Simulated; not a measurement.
# Amorphous Li3PO4: valence band and core levels, part 5 of 7

Aim: make a small model of amorphous Li3PO4 and see how disorder spreads its core levels and valence spectrum.

DFT, PBE, plane-wave PAW, default files, scalar-relativistic.

So far. Step 5 (Dynamics at 300 K): Beyond half the shortest lattice vector, 3.5 Å, g(r) counts periodic images.

## (6) Relaxing the atoms

The quenched cell is relaxed to a local minimum.

input.yaml

```yaml
crystal:
  lattice:
    - [7.0445875926, 0.0, 0.0]
    - [0.0, 7.0445875926, 0.0]
    - [0.0, 0.0, 7.0445875926]
  atoms:
    - { symbol: Li, position: [0.608021446, 0.6859670391, 0.7206854129] }
    - { symbol: Li, position: [0.1734929585, 0.2776663755, 0.7058738886] }
    - { symbol: Li, position: [0.1167420427, 0.7421187565, 0.996270221] }
    - { symbol: Li, position: [0.1888317763, 0.1073792997, 0.2164320875] }
    - { symbol: Li, position: [0.0279705739, 0.5421027637, 0.48898221] }
    - { symbol: Li, position: [0.7062035172, 0.9474347918, 0.5097760591] }
    - { symbol: Li, position: [0.8292755129, 0.7294582296, 0.1934848455] }
    - { symbol: Li, position: [-0.1432267491, 0.1680931485, 0.222166589] }
    - { symbol: Li, position: [0.5229930093, 0.3785970924, 0.9343337179] }
    - { symbol: Li, position: [0.8465496687, -0.0218792147, 0.9139494766] }
    - { symbol: Li, position: [0.4204495821, 0.7833097971, 0.2362053008] }
    - { symbol: Li, position: [0.7943106403, 0.2919414663, 0.6402661637] }
    - { symbol: P, position: [0.4911464376, 0.3901536676, 0.4617806815] }
    - { symbol: P, position: [0.412174592, 0.9761755765, -0.0661890832] }
    - { symbol: P, position: [0.1859549831, 0.8547743427, 0.5670919639] }
    - { symbol: P, position: [0.8857183366, 0.4747748246, 0.9563024809] }
    - { symbol: O, position: [0.3227700361, 0.1812404729, -0.0734698406] }
    - { symbol: O, position: [0.746572734, 0.6664353247, 0.4502069755] }
    - { symbol: O, position: [0.0231181097, 0.5155626434, 0.1269063506] }
    - { symbol: O, position: [0.6020451118, -0.0348219111, 0.7977639564] }
    - { symbol: O, position: [-0.0143279612, 0.93419117, 0.114425744] }
    - { symbol: O, position: [0.2794474306, 0.4029020092, 0.4309240387] }
    - { symbol: O, position: [0.7871094273, 0.2782763081, -0.028909143] }
    - { symbol: O, position: [0.2914317707, 0.8087752314, 0.7973645628] }
    - { symbol: O, position: [0.0721555154, 0.0447763507, 0.6618801684] }
    - { symbol: O, position: [0.3325843084, -0.0637661711, 0.4324088209] }
    - { symbol: O, position: [0.5475235338, 0.4423205713, 0.6675212857] }
    - { symbol: O, position: [0.575113187, 0.5846514521, 0.3535015071] }
    - { symbol: O, position: [0.7226035977, 0.6161850287, 0.9497173551] }
    - { symbol: O, position: [0.6046754333, 0.2238353725, 0.3849756341] }
    - { symbol: O, position: [-6.51286e-05, 0.4677598608, 0.7698910792] }
    - { symbol: O, position: [-0.0476533054, 0.1036031752, 0.4975278768] }
kpoints:
  mp_grid: { grid: [2, 2, 2] }
scf:
  occupations: { method: fermi_dirac, width: 0.03 }
  n_extra_bands: 24
hamiltonian:
  xc: pbe
  pseudopotentials: { kind: paw }
output:
  forces: true
relax:
  f_tol: 0.05
  max_steps: 60
```

The run is started by

```sh
$ dft run input.yaml --threads 3 --pin off --max-ram 8192MiB --backend cpu --events-out ev --progress --plain --runs-dir out
```

Numbers of over 12 decimals in the logs are rounded to 6 here.

Output:

```text
[...]
Crystal: 32 atoms, lattice volume = 349.596 Å³
Basis set: ecut = 420 eV, 6859 PW (Γ), exchange–correlation on 96×96×96 points (8 copies of the dense FFT grid, shifted against one another)
Bands: 100, of which v1, the nominal top of the filled ones, is band 76 counted from 1 (75 counted from 0)
Symmetry: 1 space group operations
[...]
k-points: 8
[...]
SCF iter   1: F=—  HF=-14576.656482 eV  |F-HF|=—  |Δ(HF+E_count)|=         —  Δρ=4.47e-3  dr2=9.81e-2  ethr=1.77e-3  ⟨swp⟩=7.0  Hψ=3940  notcnv=0  defer=81
[...]
SCF iter   7: F=-14576.630554 eV  HF=-14576.630552 eV  |F-HF|=2.35e-6  |Δ(HF+E_count)|=   2.70e-6  Δρ=4.16e-5  dr2=5.03e-6  ethr=3.91e-8  ⟨swp⟩=4.0  Hψ=2296  notcnv=0
SCF 1 converged in 7 iterations: F = -14576.630554 eV  dr2 = 5.03e-6
[...]
relax step   1: F+E_penalty+E_count = -14576.63055443 eV  Δ(F+E_penalty+E_count) = +0.000e0 eV  max|allowed force component| = 2.189e0 eV/Å  Δτ_max = 0.0000 Å  (7 SCF iters, dr2 threshold 6.25e-5 eV, accepted)
[...]
SCF iter   7: F=-14577.613229 eV  HF=-14577.613230 eV  |F-HF|=1.76e-6  |Δ(HF+E_count)|=   3.53e-5  Δρ=6.52e-5  dr2=1.28e-5  ethr=3.50e-8  ⟨swp⟩=4.0  Hψ=2276  notcnv=0
SCF 2 converged in 7 iterations: F = -14577.613229 eV  dr2 = 1.28e-5
relax step   2: F+E_penalty+E_count = -14577.61322869 eV  Δ(F+E_penalty+E_count) = -9.827e-1 eV  max|allowed force component| = 1.254e0 eV/Å  Δτ_max = 0.1528 Å  (7 SCF iters, dr2 threshold 1.00e-4 eV, accepted)
[...]
SCF iter   8: F=-14578.195134 eV  HF=-14578.195133 eV  |F-HF|=7.07e-7  |Δ(HF+E_count)|=   1.32e-6  Δρ=2.41e-5  dr2=1.55e-6  ethr=1.91e-8  ⟨swp⟩=4.0  Hψ=2063  notcnv=0
SCF 3 converged in 8 iterations: F = -14578.195134 eV  dr2 = 1.55e-6
[...]
relax step   3: F+E_penalty+E_count = -14578.19513399 eV  Δ(F+E_penalty+E_count) = -5.819e-1 eV  max|allowed force component| = 5.284e-1 eV/Å  Δτ_max = 0.1950 Å  (8 SCF iters, dr2 threshold 9.84e-5 eV, accepted)
[... from here on, the SCF cycles and remarks between the steps are left out ...]
relax step   4: F+E_penalty+E_count = -14578.36520966 eV  Δ(F+E_penalty+E_count) = -1.701e-1 eV  max|allowed force component| = 5.231e-1 eV/Å  Δτ_max = 0.2000 Å  (8 SCF iters, dr2 threshold 4.95e-5 eV, accepted)
relax step   5: F+E_penalty+E_count = -14578.45592421 eV  Δ(F+E_penalty+E_count) = -9.071e-2 eV  max|allowed force component| = 2.091e-1 eV/Å  Δτ_max = 0.1108 Å  (7 SCF iters, dr2 threshold 4.85e-5 eV, accepted)
relax step   6: F+E_penalty+E_count = -14578.51108900 eV  Δ(F+E_penalty+E_count) = -5.516e-2 eV  max|allowed force component| = 1.807e-1 eV/Å  Δτ_max = 0.1061 Å  (7 SCF iters, dr2 threshold 6.98e-6 eV, accepted)
relax step   7: F+E_penalty+E_count = -14578.54483575 eV  Δ(F+E_penalty+E_count) = -3.375e-2 eV  max|allowed force component| = 2.085e-1 eV/Å  Δτ_max = 0.0875 Å  (7 SCF iters, dr2 threshold 5.21e-6 eV, accepted)
relax step   8: F+E_penalty+E_count = -14578.55949467 eV  Δ(F+E_penalty+E_count) = -1.466e-2 eV  max|allowed force component| = 1.476e-1 eV/Å  Δτ_max = 0.0649 Å  (6 SCF iters, dr2 threshold 3.25e-5 eV, accepted)
relax step   9: F+E_penalty+E_count = -14578.54786123 eV  Δ(F+E_penalty+E_count) = +1.163e-2 eV  max|allowed force component| = 2.427e-1 eV/Å  Δτ_max = 0.0834 Å  (7 SCF iters, dr2 threshold 1.09e-5 eV, rejected (line search))
relax step  10: F+E_penalty+E_count = -14578.57101044 eV  Δ(F+E_penalty+E_count) = -1.152e-2 eV  max|allowed force component| = 7.164e-2 eV/Å  Δτ_max = 0.0407 Å  (9 SCF iters, accepted)
relax step  11: F+E_penalty+E_count = -14578.56707538 eV  Δ(F+E_penalty+E_count) = +3.935e-3 eV  max|allowed force component| = 1.311e-1 eV/Å  Δτ_max = 0.1000 Å  (9 SCF iters, rejected (line search))
SCF iter   1: F=—  HF=-14578.576053 eV  |F-HF|=—  |Δ(HF+E_count)|=         —  Δρ=5.20e-3  dr2=3.55e-2  ethr=2.13e-4  ⟨swp⟩=4.1  Hψ=1626  notcnv=0  defer=140
[...]
SCF iter   9: F=-14578.575115 eV  HF=-14578.575115 eV  |F-HF|=1.66e-8  |Δ(HF+E_count)|=   3.77e-8  Δρ=2.30e-6  dr2=1.40e-8  ethr=6.58e-11  ⟨swp⟩=5.0  Hψ=2416  notcnv=0
SCF 12 converged in 9 iterations: F = -14578.575115 eV  dr2 = 1.40e-8
relax step  12: F+E_penalty+E_count = -14578.57511527 eV  Δ(F+E_penalty+E_count) = -4.105e-3 eV  max|allowed force component| = 3.700e-2 eV/Å  Δτ_max = 0.0478 Å  (9 SCF iters, accepted)
SCF converged after 9 iterations
Free energy (F): -14578.575115 eV
[...]
Internal energy: -14578.575115 eV  (E = F + TS)
E sigma→0 (E₀):  -14578.575115 eV
Fermi energy:    5.015331 eV
[...]
--- Forces (eV/Å), atoms counted from 1 ---
  atom   1  Li     0.00301114    -0.02711571     0.00345353
  atom   2  Li    -0.01324083     0.00905180    -0.00418679
  atom   3  Li     0.00441782    -0.00902904    -0.00694855
  atom   4  Li    -0.00463772     0.00994162     0.00747080
  atom   5  Li    -0.00391769    -0.00872573    -0.00652195
  atom   6  Li    -0.00189140     0.00783975    -0.01177053
  atom   7  Li     0.00418737    -0.00675471    -0.00723344
  atom   8  Li     0.00125286     0.00793387     0.00721313
  atom   9  Li     0.00454786     0.01376561    -0.00346444
  atom  10  Li     0.00389331    -0.00012074     0.00266299
  atom  11  Li     0.01234576    -0.00271742    -0.01602440
  atom  12  Li    -0.00057907    -0.00222536    -0.00018338
  atom  13  P      0.02911667    -0.02395633     0.00603406
  atom  14  P     -0.01265937     0.03246167     0.01573339
  atom  15  P     -0.00010280    -0.01974092     0.02639828
  atom  16  P      0.00360413     0.01518903     0.00222106
  atom  17  O      0.00663316    -0.02994603    -0.00154881
  atom  18  O     -0.02196924    -0.00171467    -0.00460260
  atom  19  O      0.00512723     0.00837529     0.00361923
  atom  20  O      0.01015108     0.00279616    -0.01045040
  atom  21  O     -0.00462066     0.00359737    -0.01793970
  atom  22  O     -0.00339755    -0.01084743    -0.00158294
  atom  23  O      0.00387568    -0.00984697    -0.00974726
  atom  24  O     -0.01518167    -0.00747933    -0.01665674
  atom  25  O     -0.00479038     0.00791670     0.00314994
  atom  26  O      0.00093073     0.01429287     0.00001313
  atom  27  O     -0.00164851     0.00683460    -0.00206921
  atom  28  O      0.01509876     0.02060582     0.03699465
  atom  29  O      0.00059089     0.00542892    -0.00358474
  atom  30  O     -0.01704318    -0.00193084    -0.00227176
  atom  31  O      0.00252913    -0.00682186     0.00066273
  atom  32  O     -0.00574296     0.00305760     0.01110911
  max |Σ_I F_I| component: 1.16e-4 eV/Å
--- Relaxed structure (12 steps of the walk, 10 accepted, 0 SCFs on fresh bases) ---
  F+E_penalty+E_count = -14578.57511527 eV   max|allowed force component| = 3.700e-2 eV/Å
  atoms:
    - { symbol: Li, position: [0.659526, 0.684800, 0.706836] }
    - { symbol: Li, position: [0.195486, 0.263521, 0.715641] }
    - { symbol: Li, position: [0.138580, 0.757325, 1.028062] }
    - { symbol: Li, position: [0.191584, 0.104111, 0.233507] }
    - { symbol: Li, position: [0.059430, 0.517080, 0.481126] }
    - { symbol: Li, position: [0.616704, 0.996931, 0.514920] }
    - { symbol: Li, position: [0.848890, 0.739876, 0.193559] }
    - { symbol: Li, position: [-0.158510, 0.138521, 0.233415] }
    - { symbol: Li, position: [0.542031, 0.370618, 0.941526] }
    - { symbol: Li, position: [0.875828, 0.0061171, 0.910325] }
    - { symbol: Li, position: [0.459386, 0.827608, 0.251002] }
    - { symbol: Li, position: [0.786472, 0.274837, 0.682868] }
    - { symbol: P, position: [0.486101, 0.387592, 0.453307] }
    - { symbol: P, position: [0.437066, 0.964920, -0.082943] }
    - { symbol: P, position: [0.172943, 0.850228, 0.572086] }
    - { symbol: P, position: [0.902366, 0.463680, 0.955274] }
    - { symbol: O, position: [0.354259, 0.171129, -0.081106] }
    - { symbol: O, position: [0.675107, 0.713969, 0.405580] }
    - { symbol: O, position: [0.041350, 0.511274, 0.118092] }
    - { symbol: O, position: [0.614370, -0.043897, 0.781611] }
    - { symbol: O, position: [-0.00146858, 0.945820, 0.133861] }
    - { symbol: O, position: [0.271454, 0.356402, 0.446498] }
    - { symbol: O, position: [0.801510, 0.267095, -0.023659] }
    - { symbol: O, position: [0.274482, 0.826258, 0.786559] }
    - { symbol: O, position: [0.032543, 0.030713, 0.658505] }
    - { symbol: O, position: [0.323081, -0.050084, 0.444499] }
    - { symbol: O, position: [0.560871, 0.427143, 0.654623] }
    - { symbol: O, position: [0.515983, 0.588146, 0.334681] }
    - { symbol: O, position: [0.741553, 0.615130, 0.956898] }
    - { symbol: O, position: [0.599039, 0.232766, 0.352121] }
    - { symbol: O, position: [-0.000377511, 0.456922, 0.755005] }
    - { symbol: O, position: [-0.105925, 0.103445, 0.515772] }
```

It took 49 s on 3 threads of Intel Xeon at 2.80GHz (Skylake/Cascade Lake), shared host; peak memory 1 GiB; 2.2 min of CPU time.

Step by step:

```
step  energy less that of the first step (eV)  largest force component (eV/Å)
   1                                   0.0000                          2.1887
   2                                  -0.9827                          1.2545
   3                                  -1.5646                          0.5284
   4                                  -1.7347                          0.5231
   5                                  -1.8254                          0.2091
   6                                  -1.8805                          0.1807
   7                                  -1.9143                          0.2085
   8                                  -1.9289                          0.1476
   9                                  -1.9173                          0.2427
  10                                  -1.9405                          0.0716
  11                                  -1.9365                          0.1311
  12                                  -1.9446                          0.0370
```

Relaxation steps 9, 11 were tried and not accepted.

The atoms that moved most (Å):

```
atom      dx      dy      dz  length
 Li6  -0.630   0.349   0.036   0.721
 O18  -0.503   0.335  -0.314   0.681
 O28  -0.417   0.025  -0.133   0.438
 O32  -0.411  -0.001   0.129   0.430
Li11   0.274   0.312   0.104   0.428
 Li1   0.363  -0.008  -0.098   0.376
 O22  -0.056  -0.328   0.110   0.350
Li12  -0.055  -0.120   0.300   0.328
```

Numbers from this step:

```
free energy  : -14578.5751 eV
Fermi energy : 5.015 eV
```

The relaxation ends 61 meV an atom lower, with a largest force component of 0.037 eV/Å.

(Continued in part 6 of 7.)

[Logs are printed without paths, hosts, clocks, repeated set-up lines and the standing remarks that a program may print on its own settings, such as how far it seeks lower states.]

[Hosts, paths, dates, database ids (printed as entryN), source tags and the programs' standing remarks are cut or masked in the printed files.]

[Maps of the electrostatic potential energy from the program leave out the sawtooth potential of an applied field or a dipole correction, so their vacuum need not be flat; work functions include it.]
